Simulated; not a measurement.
**BaSe4S (built on the sites of a database entry of BaSO4): phonons and vibrational spectra**

How does BaSe4S (built on the sites of a database entry of BaSO4) vibrate, and is this structure a minimum?

Main program and level: unnamed code; DFT PBEsol, scalar-relativistic, plane waves, norm-conserving pseudopotentials.

The structure was built from a prototype and need not be the compound's stable phase.

## (1) Set-up

It takes space group F-43m (No. 216, cubic). The conventional cell has a = 8.199 Å, b = 8.199 Å, c = 8.199 Å, α = 90.00°, β = 90.00°, γ = 90.00°. Ba has 12 Se at 3.42 Å and 6 S at 4.10 Å nearest. Nearest to S lie 4 Se at 1.65 Å and 6 Ba at 4.10 Å. Nearest to Se lie 1 S at 1.65 Å and 3 Se at 2.70 Å and 3 Ba at 3.42 Å. Farther neighbours and most contacts between anions are not listed.

## (2) Rough relaxation

A rough relaxation comes first, because large forces or stress need no tight tolerances yet.

Contents of input.yaml:

```yaml
crystal:
  lattice:
    - [0.0, 4.09937, 4.09937]
    - [4.09937, 0.0, 4.09937]
    - [4.09937, 4.09937, 0.0]
  atoms:
    - { symbol: Ba, position: [0.5, 0.5, 0.5] }
    - { symbol: S, position: [0.0, 0.0, 0.0] }
    - { symbol: Se, position: [0.116388, 0.116388, 0.116388] }
    - { symbol: Se, position: [0.650836, 0.116388, 0.116388] }
    - { symbol: Se, position: [0.116388, 0.650836, 0.116388] }
    - { symbol: Se, position: [0.116388, 0.116388, 0.650836] }
kpoints:
  mp_grid: { grid: [4, 4, 4] }
hamiltonian:
  xc: pbesol
  pseudopotentials: { kind: nc }
scf:
  occupations: { method: gaussian, width: 0.1 }
output:
  forces: true
  stress: true
  eigenvalues: true
relax:
  adjacent_minimum: "off"
  f_tol: 0.05
  max_steps: 80
  cell: { stress_tol: 0.5 }
```

The run is started by

```
$ dft run input.yaml --threads 8 --pin off --max-ram 14336MiB --backend cpu --events-out ev --progress --plain --runs-dir out
```

Numbers of over 12 decimals in the logs are rounded to 6 here.

The program printed:

```text
The last accepted step is kept in <dir> (removed where the run ends without a failure and the disk answers)
Engine: dft, aarch64-unknown-linux-gnu
Pseudopotentials: kind: nc
Pseudopotential: Ba, nc, valence charge 10, recommended cutoff 770 eV (normal), Ba.nc.paw (PseudoDojo's, or run here from an input of PseudoDojo's: the run reads no file of this project's for it)
[...]
- [0, 4.688377, 4.688377]
    - [4.688377, 0, 4.688377]
    - [4.688377, 4.688377, 0]
  atoms:
    - { symbol: Ba, position: [0.5, 0.5, 0.5] }
    - { symbol: S, position: [-2.2921616805040163e-19, 8.11072594639879e-19, -3.438242520755993e-19] }
    - { symbol: Se, position: [0.137443, 0.137443, 0.137443] }
    - { symbol: Se, position: [0.587672, 0.137443, 0.137443] }
    - { symbol: Se, position: [0.137443, 0.587672, 0.137443] }
    - { symbol: Se, position: [0.137443, 0.137443, 0.587672] }
[key lines of the parts left out:]
SCF converged after 4 iterations
Free energy (F): -14245.548672 eV
Fermi energy:    5.875558 eV
P = ⅓ Tr σ = 0.3042 GPa (3.042 kbar)
```

Elapsed: 34 s, on 8 threads of Arm Neoverse V2, shared host; peak memory 1.8 GiB; 4 min of CPU time.

Step by step:

```
step  energy less that of the first step (eV)  largest force component (eV/Å)  pressure (GPa)  volume (Å³)
   1                                   0.0000                         17.0845           83.75       137.78
   2                                 -16.2178                          4.0557           33.19       146.64
   3                                 -19.5916                          2.2408           14.36       168.78
   4                                 -20.9190                          0.8499            1.65       187.11
   5                                 -21.1057                          0.3468            0.35       187.91
   6                                 -21.1377                          0.0607            0.19       187.51
   7                                 -21.1390                          0.0007           -0.03       187.98
  8*                                 -21.4847                          0.0008            4.46       187.98
   9                                 -21.6646                          0.0473            2.14       196.83
  10                                 -21.7332                          0.0215            0.24       206.11
 11*                                 -21.7365                          0.0214            0.30       206.11
```

Relaxation steps marked * repeat the geometry before them on a plane-wave basis chosen anew for their cell, so energy and pressure can jump there.

Forces are held to the 24 operations that the run works with; a distortion that breaks them can't arise in this run.

```
     cell as run  before  after   change
           a (Å)   5.797  6.630  +14.4 %
           b (Å)   5.797  6.630  +14.4 %
           c (Å)   5.797  6.630  +14.4 %
volume (Å³/atom)   22.96  34.35  +49.6 %
```

The atoms that moved most (Å, as changes of fractional coordinates times the final cell):

```
atom      dx      dy      dz  length
 Se3   0.197   0.197   0.197   0.342
 Se4   0.197  -0.197  -0.197   0.342
 Se6  -0.197  -0.197   0.197   0.342
 Se5  -0.197   0.197  -0.197   0.342
```

The relaxed structure:

```xyz
6
Lattice="0.0000 4.6884 4.6884 4.6884 0.0000 4.6884 4.6884 4.6884 0.0000" Properties=species:S:1:pos:R:3 pbc="T T T"
Ba    4.6884    4.6884    4.6884
S     0.0000    0.0000    0.0000
Se    1.2888    1.2888    1.2888
Se    1.2888    3.3996    3.3996
Se    3.3996    1.2888    3.3996
Se    3.3996    3.3996    1.2888
```

This step gave:

| Property | Result |
| --- | --- |
| pressure | 0.3042 GPa |
| volume per atom | 34.35 Å³ |
| gap on the k-mesh | 0 eV |

In this step the volume went from 22.96 to 34.35 Å³/atom.

## (3) Bringing the structure to rest

Harmonic phonons are second derivatives at a point where the forces vanish, and they are wanted at zero stress, so atoms and cell are relaxed first.

Contents of input.yaml:

```yaml
crystal:
  lattice:
    - [0.0, 4.6883768098, 4.6883768098]
    - [4.6883768098, 0.0, 4.6883768098]
    - [4.6883768098, 4.6883768098, 0.0]
  atoms:
    - { symbol: Ba, position: [0.5, 0.5, 0.5] }
    - { symbol: S, position: [0.0, 0.0, 0.0] }
    - { symbol: Se, position: [0.1374427506, 0.1374427506, 0.1374427506] }
    - { symbol: Se, position: [0.5876717483, 0.1374427506, 0.1374427506] }
    - { symbol: Se, position: [0.1374427506, 0.5876717483, 0.1374427506] }
    - { symbol: Se, position: [0.1374427506, 0.1374427506, 0.5876717483] }
kpoints:
  mp_grid: { grid: [8, 8, 8] }
hamiltonian:
  xc: pbesol
  pseudopotentials: { kind: nc }
scf:
  occupations: { method: gaussian, width: 0.1 }
output:
  forces: true
  stress: true
  eigenvalues: true
  write_density: true
  write_potential: true
  elf: true
  volumetric_format: npy
relax:
  adjacent_minimum: "off"
  f_tol: 0.005
  max_steps: 80
  cell: { stress_tol: 0.05 }
```

The program printed:

```text
[...]
Crystal: 6 atoms, lattice volume = 206.109 Å³
Basis set: ecut = 1170.089609 eV, 18763 PW (Γ), exchange–correlation on 150×150×150 points (8 copies of the dense FFT grid, shifted against one another)
Bands: 48, of which v1, the nominal top of the filled ones, is band 40 counted from 1 (39 counted from 0)
Symmetry: 24 space group operations
[...]
k-points: 29 of 512 (time reversal used)
[...]
SCF iter   1: F=—  HF=-14248.588495 eV  |F-HF|=—  |Δ(HF+E_count)|=         —  Δρ=4.09e-2  dr2=1.18e1  ethr=3.10e-3  ⟨swp⟩=22.5  Hψ=9725  notcnv=0  defer=4
[...]
SCF iter   8: F=-14245.530720 eV  HF=-14245.530720 eV  |F-HF|=5.20e-9  |Δ(HF+E_count)|=   4.12e-8  Δρ=1.05e-6  dr2=6.11e-9  ethr=1.25e-10  ⟨swp⟩=13.1  Hψ=9905  notcnv=0
SCF 1 converged in 8 iterations: F = -14245.530720 eV  dr2 = 6.11e-9
relax step   1: F+E_penalty+E_count = -14245.53072013 eV  Δ(F+E_penalty+E_count) = +0.000e0 eV  max|allowed force component| = 4.684e-2 eV/Å  Δτ_max = 0.0000 Å  P = +0.352 GPa  Ω = 206.109 Å³  (8 SCF iters, dr2 threshold 1.00e-7 eV, accepted)
Crystal: 6 atoms, lattice volume = 207.541 Å³
Basis set: ecut = 1170.089609 eV, 18883 PW (Γ), exchange–correlation on 150×150×150 points (8 copies of the dense FFT grid, shifted against one another)
[...]
SCF iter   4: F=-14245.532737 eV  HF=-14245.532737 eV  |F-HF|=7.34e-9  |Δ(HF+E_count)|=   1.67e-7  Δρ=4.18e-6  dr2=4.49e-8  ethr=3.87e-10  ⟨swp⟩=22.6  Hψ=13605  notcnv=0
SCF 2 converged in 4 iterations: F = -14245.532737 eV  dr2 = 4.49e-8
relax step   2: F+E_penalty+E_count = -14245.53273687 eV  Δ(F+E_penalty+E_count) = -2.017e-3 eV  max|allowed force component| = 3.550e-2 eV/Å  Δτ_max = 0.0003 Å  P = +0.090 GPa  Ω = 207.541 Å³  energy of the carried Pulay correction = -5.183e-5 eV  (4 SCF iters, dr2 threshold 3.09e-7 eV, accepted)
Crystal: 6 atoms, lattice volume = 207.762 Å³
[...]
SCF iter   4: F=-14245.533503 eV  HF=-14245.533503 eV  |F-HF|=5.48e-9  |Δ(HF+E_count)|=   7.75e-9  Δρ=3.46e-6  dr2=1.19e-8  ethr=9.85e-11  ⟨swp⟩=14.6  Hψ=11286  notcnv=0
SCF 3 converged in 4 iterations: F = -14245.533503 eV  dr2 = 1.19e-8
relax step   3: F+E_penalty+E_count = -14245.53350316 eV  Δ(F+E_penalty+E_count) = -7.663e-4 eV  max|allowed force component| = 5.842e-3 eV/Å  Δτ_max = 0.0069 Å  P = +0.006 GPa  Ω = 207.762 Å³  energy of the carried Pulay correction = -5.981e-5 eV  (4 SCF iters, dr2 threshold 7.88e-8 eV, accepted)
[...]
relax step   4: F+E_penalty+E_count = -14245.53352360 eV  Δ(F+E_penalty+E_count) = -2.043e-5 eV  max|allowed force component| = 3.053e-5 eV/Å  Δτ_max = 0.0011 Å  P = -0.001 GPa  Ω = 207.839 Å³  energy of the carried Pulay correction = -6.256e-5 eV  (4 SCF iters, dr2 threshold 2.13e-9 eV, accepted)
[...]
SCF iter   1: F=—  HF=-14245.533141 eV  |F-HF|=—  |Δ(HF+E_count)|=         —  Δρ=9.44e-6  dr2=7.12e-8  ethr=1.35e-6  ⟨swp⟩=5.0  Hψ=11483  notcnv=0
eigensolver tolerance schedule: the retry pair's looser diagonalisation over-reported the residual by 15199.29 of it (diagonalisation noise at an unbounded share of the residual, at the tolerance the schedule requests for it); recorded, not acted on — ethr = c·dr2/N_el stays at c = 1.0e-1
SCF iter   2: F=—  HF=-14245.533589 eV  |F-HF|=—  |Δ(HF+E_count)|=   4.48e-4  Δρ=7.70e-6  dr2=5.85e-8  ethr=8.90e-11  ⟨swp⟩=6.3  Hψ=5078  notcnv=0
[...]
SCF iter   5: F=-14245.533589 eV  HF=-14245.533589 eV  |F-HF|=2.91e-11  |Δ(HF+E_count)|=  1.24e-10  Δρ=1.78e-7  dr2=2.91e-11  ethr=1.00e-12  ⟨swp⟩=17.7  Hψ=10957  notcnv=0
SCF 5 converged in 5 iterations: F = -14245.533589 eV  dr2 = 2.91e-11
relax step   5: F+E_penalty+E_count = -14245.53358882 eV  Δ(F+E_penalty+E_count) = -6.523e-5 eV  max|allowed force component| = 2.871e-5 eV/Å  Δτ_max = 0.0000 Å  P = +0.001 GPa  Ω = 207.839 Å³  stress off target by 6.58e-4 GPa  SCF on the basis re-selected at this cell (its energy is not comparable with the rows above)  (5 SCF iters)
[...]
WARN: The input density's exchange-correlation potential varies sharply where the density is thin. Do not read a vacuum level from v_tot or v_xc, or from such a field of the output density. On a cell that repeats whose density bears no net charge and no dipole along the vacuum's axis use v_es (v_loc + v_h of the components); under efield.dipole_correction with no amplitude use v_es + v_field, which holds any external [...]
SCF converged after 5 iterations
Free energy (F): -14245.533589 eV
[...]
Internal energy: -14245.511139 eV  (E = F + TS)
E sigma→0 (E₀):  -14245.522364 eV
Entropy (-TS):   -0.022450 eV (-3.742 meV/atom)
Fermi energy:    5.834656 eV
[...]
--- Forces (eV/Å), atoms counted from 1 ---
  atom   1  Ba     0.00000000     0.00000000     0.00000000
  atom   2  S      0.00000000     0.00000000     0.00000000
  atom   3  Se     0.00002871     0.00002871     0.00002871
  atom   4  Se     0.00002871    -0.00002871    -0.00002871
  atom   5  Se    -0.00002871     0.00002871    -0.00002871
  atom   6  Se    -0.00002871    -0.00002871     0.00002871
  max |Σ_I F_I| component: 1.76e-16 eV/Å
--- Stress (GPa, compression-positive) ---
        0.000658       0.000000      -0.000000
       -0.000000       0.000658       0.000000
       -0.000000       0.000000       0.000658
  P = ⅓ Tr σ = 0.0007 GPa (0.007 kbar)
--- Band table (eV; the first three rows and the last of 29) ---
  k-point 0: bands = [... 36 lower, 4.3719, 4.3719, 6.0414, 6.0414, 6.0414, 7.6660, 7.6660, 7.6660, ... 4 higher]
  k-point 1: bands = [... 36 lower, 4.2936, 4.5405, 5.8098, 5.8098, 6.0449, 7.6461, 7.8780, 7.8780, ... 4 higher]
  k-point 2: bands = [... 36 lower, 4.0537, 4.8701, 5.4345, 5.4345, 6.0532, 7.7185, 8.2027, 8.2027, ... 4 higher]
  k-point 28: bands = [... 36 lower, 3.9316, 4.6640, 4.7631, 4.8072, 7.2224, 7.5850, 8.6068, 8.6627, ... 4 higher]
--- Relaxed structure (4 steps of the walk, 4 accepted, 1 SCFs on fresh bases) ---
[...]
cell:  # Å, volume = 207.8388 Å³
    - [0, 4.701454, 4.701454]
    - [4.701454, 0, 4.701454]
    - [4.701454, 4.701454, 0]
  atoms:
    - { symbol: Ba, position: [0.5, 0.5, 0.5] }
    - { symbol: S, position: [0, 0, 0] }
    - { symbol: Se, position: [0.137822, 0.137822, 0.137822] }
    - { symbol: Se, position: [0.586534, 0.137822, 0.137822] }
    - { symbol: Se, position: [0.137822, 0.586534, 0.137822] }
    - { symbol: Se, position: [0.137822, 0.137822, 0.586534] }
```

Elapsed: 75 s, on 8 threads; peak memory 2.4 GiB.

Step by step:

```
step  energy less that of the first step (eV)  largest force component (eV/Å)  pressure (GPa)  volume (Å³)
   1                                   0.0000                          0.0468            0.35       206.11
   2                                  -0.0020                          0.0355            0.09       207.54
   3                                  -0.0028                          0.0058            0.01       207.76
   4                                  -0.0028                          0.0000            0.00       207.84
  5*                                  -0.0029                          0.0000            0.00       207.84
```

Relaxation steps marked * repeat the geometry before them on a plane-wave basis chosen anew for their cell, so energy and pressure can jump there.

The run keeps the 24 symmetry operations that it works with, so distortions that break them were not tested.

```
conventional cell, symmetrised  before  after  change
                         a (Å)   9.377  9.403  +0.3 %
                         b (Å)   9.377  9.403  +0.3 %
                         c (Å)   9.377  9.403  +0.3 %
              volume (Å³/atom)   34.35  34.64  +0.8 %
```

Final coordinates:

```xyz
6
Lattice="0.0000 4.7015 4.7015 4.7015 0.0000 4.7015 4.7015 4.7015 0.0000" Properties=species:S:1:pos:R:3 pbc="T T T"
Ba    4.7015    4.7015    4.7015
S     0.0000    0.0000    0.0000
Se    1.2959    1.2959    1.2959
Se    1.2959    3.4055    3.4055
Se    3.4055    1.2959    3.4055
Se    3.4055    3.4055    1.2959
```

Numbers from this step:

```
pressure        : 6.58e-4 GPa
volume per atom : 34.64 Å³
```

ELF in the ac plane of the cell as run, not the conventional one, at fractional y = 0.138, with atoms of Se within 0.2 Å of it. It is the smooth field of the valence electrons, not physical close to the nuclei.

Ten even steps from '0' (0.01) to '9' (0.81), each cell a mean:
```
975689941599865799
974358851268753589
874213431014421257
665310110000100135
545642000000000256
343487310000001478
352459730000000489
641248951000000169
854546841000000025
465336631110000111
334565423453101354
864332246897301489
866521256689720389
344452363445841158
352445353524463236
441246445412355445
634546636545446777
864338834863356899
```
Columns run along a (6.6 Å), rows up along c (6.6 Å). Atoms in or near the plane, at fractional coordinates: Se at (0.14, 0.14), Se at (0.59, 0.14), Se at (0.14, 0.59).

Electrostatic potential energy in the ac plane of the cell as run, not the conventional one, at fractional y = 0.138, with atoms of Se within 0.2 Å of it. With pseudopotentials it is smooth inside the atoms' cores, unlike the true potential.

Ten even steps from '_' (-75 eV) to '@' (10 eV), each cell a mean:
```
##%%@@@@%%@@@@@@@@@@@@@@%%@@@@%%##**
##%%@@@@@@@@@@@@@@@@@@@@@@@@@@@@%%##
%%@@@@@@@@@@@@@@@@@@@@@@@@@@@@@@@@%%
%%%%@@@@@@@@@@@@@@@@@@@@@@@@@@@@@@@@
######@@@@@@@@@@@@@@@@@@@@@@@@@@@@@@
**----**%%@@@@@@@@@@@@@@@@@@@@@@@@%%
**..__::**@@@@@@@@@@@@@@@@@@@@@@@@@@
##--____==%%@@@@@@@@@@@@@@@@@@@@@@@@
@@**--..==##@@@@@@@@@@@@@@@@@@@@@@@@
@@@@##****%%@@@@@@@@@@@@@@@@@@@@@@@@
@@@@@@@@%%@@@@@@@@@@@@@@@@@@@@@@@@@@
@@@@@@@@@@@@@@@@@@@@@@@@@@@@@@@@@@@@
%%##%%@@@@@@@@@@%%##%%@@@@@@@@@@@@@@
**====**%%@@@@%%**====**%%@@@@@@@@%%
**..__::**@@@@@@**..__::**@@@@@@@@@@
##::____==%%@@@@##--____--##@@@@@@@@
%%**::..==##@@@@@@**--..--##%%@@%%%%
%%%%##****%%@@@@@@@@##****##%%%%####
```
Columns run along a (6.6 Å; values clipped at the 3rd and 97th percentile), rows up along c (6.6 Å). Atoms in or near the plane, at fractional coordinates: Se at (0.14, 0.14), Se at (0.59, 0.14), Se at (0.14, 0.59).

Valence density in the ac plane of the cell as run, not the conventional one, at fractional y = 0.138, with atoms of Se within 0.2 Å of it. It is the smooth field of the valence electrons, not physical close to the nuclei.

Ten steps, logarithmic in the rise over the least value, from '_' (0 e/Å³) to '@' (12 e/Å³), each cell a mean:
```
==--::------::..__..::------::--====
==--::........______..........::--==
----::....__________________....::--
----::....____________________....::
======--..______________________..--
++%%%%**--..____________________..--
++@@@@@@++::..__________________..--
==@@%%@@%%--::__________________..::
::++@@@@%%==::..__________________..
..::==++==--::..____________________
....::::--::::......______________..
::::::........::::::::..________..::
====--::......::--==--::..______..--
++%%%%++::....--==%%%%++--........--
++@@@@@@++::..::++@@@@@@**--......--
==@@%%@@%%--::::==@@%%@@%%==::::::::
--++@@@@%%==::..::++@@@@%%==--------
----==++++==::....::==++++==----====
```
Columns run along a (6.6 Å), rows up along c (6.6 Å). Atoms in or near the plane, at fractional coordinates: Se at (0.14, 0.14), Se at (0.59, 0.14), Se at (0.14, 0.59).

In this step the volume went from 34.35 to 34.64 Å³/atom.

## (4) Relaxing to small forces for the phonons

Phonons need a cell at rest on their own settings, so the relaxation is repeated with tight tolerances on forces and stress, using the mesh and the filling of the phonon run that follows.

Contents of input.yaml:

```yaml
crystal:
  lattice:
    - [0.0, 4.7014539413, 4.7014539413]
    - [4.7014539413, 0.0, 4.7014539413]
    - [4.7014539413, 4.7014539413, 0.0]
  atoms:
    - { symbol: Ba, position: [0.5, 0.5, 0.5] }
    - { symbol: S, position: [0.0, 0.0, 0.0] }
    - { symbol: Se, position: [0.1378219739, 0.1378219739, 0.1378219739] }
    - { symbol: Se, position: [0.5865340784, 0.1378219739, 0.1378219739] }
    - { symbol: Se, position: [0.1378219739, 0.5865340784, 0.1378219739] }
    - { symbol: Se, position: [0.1378219739, 0.1378219739, 0.5865340784] }
kpoints:
  mp_grid: { grid: [8, 8, 8] }
hamiltonian:
  xc: pbesol
  pseudopotentials: { kind: nc }
scf:
  occupations: { method: methfessel_paxton, width: 0.2 }
output:
  forces: true
  stress: true
  eigenvalues: true
relax:
  adjacent_minimum: "off"
  f_tol: 0.001
  max_steps: 60
  cell: { stress_tol: 0.01 }
```

The program printed:

```text
[...]
Crystal: 6 atoms, lattice volume = 207.839 Å³
Basis set: ecut = 1170.089609 eV, 18883 PW (Γ), exchange–correlation on 150×150×150 points (8 copies of the dense FFT grid, shifted against one another)
Bands: 48, of which v1, the nominal top of the filled ones, is band 40 counted from 1 (39 counted from 0)
Symmetry: 24 space group operations
[...]
cell:  # Å, volume = 207.7979 Å³
    - [0, 4.701146, 4.701146]
    - [4.701146, 0, 4.701146]
    - [4.701146, 4.701146, 0]
  atoms:
    - { symbol: Ba, position: [0.5, 0.5, 0.5] }
    - { symbol: S, position: [0, 0, 0] }
    - { symbol: Se, position: [0.137763, 0.137763, 0.137763] }
    - { symbol: Se, position: [0.586712, 0.137763, 0.137763] }
    - { symbol: Se, position: [0.137763, 0.586712, 0.137763] }
    - { symbol: Se, position: [0.137763, 0.137763, 0.586712] }
[key lines of the parts left out:]
SCF converged after 8 iterations
Free energy (F): -14245.524874 eV
Fermi energy:    5.822802 eV
P = ⅓ Tr σ = -0.0012 GPa (-0.012 kbar)
```

It took 55 s on 8 threads; peak memory 2.4 GiB; 7.2 min of CPU time.

Little changed from the start: no atom moved by 0.005 Å and no cell edge by 0.1 %.

Numbers from this step:

| Item | Value |
| --- | --- |
| pressure | -0.001170 GPa |
| volume per atom | 34.63 Å³ |

The largest force component left is 0.030 meV/Å and the pressure is -0.001 GPa, within the tolerances set. The cell now holds 34.63 Å³/atom.

(Continued in part 2 of 2.)

[Logs are printed without paths, hosts, clocks, repeated set-up lines and the standing remarks that a program may print on its own settings, such as how far it seeks lower states.]

[Hosts, paths, dates, database ids (printed as entryN), source tags and the programs' standing remarks are cut or masked in the printed files.]
